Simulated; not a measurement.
### SiGe (model cell, started as layered BN type): relaxing the cell for a phonon run

It takes space group P6_3/mmc (No. 194, hexagonal). Conventional cell: a = 4.220 Å, b = 4.220 Å, c = 5.360 Å, α = 90.00°, β = 90.00°, γ = 120.00°. Nearest to Si lie 5 Ge at 2.44 to 2.68 Å. Nearest to Ge lie 5 Si at 2.44 to 2.68 Å. Farther neighbours are not listed.

```xyz
4
Lattice="4.2201 0.0000 0.0000 -2.1100 3.6547 0.0000 0.0000 0.0000 5.3603" Properties=species:S:1:pos:R:3 pbc="T T T"
Si    0.0000    2.4365    1.3401
Si    2.1100    1.2182    4.0202
Ge    2.1100    1.2182    1.3401
Ge    0.0000    2.4365    4.0202
```

- method: DFT PBEsol, scalar-relativistic, plane waves, PAW
- program: unnamed code
- settings of one run: cutoff 420 eV, 12×12×8 k-mesh, Methfessel-Paxton occupations, smearing width 0.15 eV
- cost: 4 runs, 26 s in all on 4 threads of Arm Neoverse V2, shared host (the runs of this entry)
- notes: The structure was built from a prototype and need not be the compound’s stable phase. The starting cell was built on a prototype and not taken from a measurement, so the phase need not exist.
- space group after relaxation (within 0.01 Å): P6_3/mmc
- lattice constant a: 4.220 Å
- lattice constant b: 4.220 Å
- lattice constant c: 5.360 Å
- volume per atom: 20.7 Å³

The forces vanish by symmetry and the pressure is -0.003 GPa, within the tolerances set. The cell now holds 20.67 Å³/atom. The relaxation keeps the symmetry of its start, so it says nothing on stability against lower symmetry.

[Logs are printed without paths, hosts, clocks, repeated set-up lines and the standing remarks that a program may print on its own settings, such as how far it seeks lower states.]

[Hosts, paths, dates, database ids (printed as entryN), source tags and the programs' standing remarks are cut or masked in the printed files.]
